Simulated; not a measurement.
```cif
data_ni
_symmetry_space_group_name_H-M 'P 1'
_symmetry_Int_Tables_number 1
_cell_length_a 7.5000
_cell_length_b 7.5000
_cell_length_c 2.2153
_cell_angle_alpha 90.000
_cell_angle_beta 90.000
_cell_angle_gamma 90.000
_cell_volume 124.61
loop_
_atom_site_label
_atom_site_type_symbol
_atom_site_fract_x
_atom_site_fract_y
_atom_site_fract_z
_atom_site_occupancy
Ni1 Ni 0.50000 0.50000 0.00000 1
_calc_subject 'linear Ni chain under tension and compression'
_calc_method 'DFT RPBE, plane waves, PAW; relaxation of a chain's period (and 1 further level or step)'
_calc_program 'unnamed code'
_calc_settings_of_one_run 'cutoff 420 eV, 1×1×35 k-mesh, Fermi-Dirac occupations, smearing width 0.05 eV, collinear spin, starting moments 1 μB'
_calc_cost '11 runs, 5.4 min in all on 4 threads of Arm Neoverse V1, shared host (the runs of this entry)'
_calc_notes 'The run is spin-polarised, with a total moment of 1.17 μB a cell (absolute 1.21). Values taken over the cell’s volume include its vacuum. No search over magnetic orders was made; another may lie lower. For the perfect chain only parallel moments were started; its antiparallel and spiral orders were not tested. The lead’s cell of one atom keeps the chain straight and evenly spaced; a zigzag or dimerised form may lie lower.'
_calc_relaxed_cell_length '2.215 Å'
_calc_conductance_at_period_x_0p88 '3.01 G₀'
_calc_conductance_at_period_x_1p0 '3.00 G₀'
_calc_conductance_at_period_x_1p13 '3.00 G₀'
_calc_conductance_at_period_x_1p3 '1.75 G₀'
_calc_absolute_moment_at_period_x_0p88 '1.12 μB'
_calc_absolute_moment_at_period_x_1p0 '1.19 μB'
_calc_absolute_moment_at_period_x_1p3 '1.32 μB'
```

[Logs are printed without paths, hosts, clocks, repeated set-up lines and the standing remarks that a program may print on its own settings, such as how far it seeks lower states.]

[Hosts, paths, dates, database ids (printed as entryN), source tags and the programs' standing remarks are cut or masked in the printed files.]
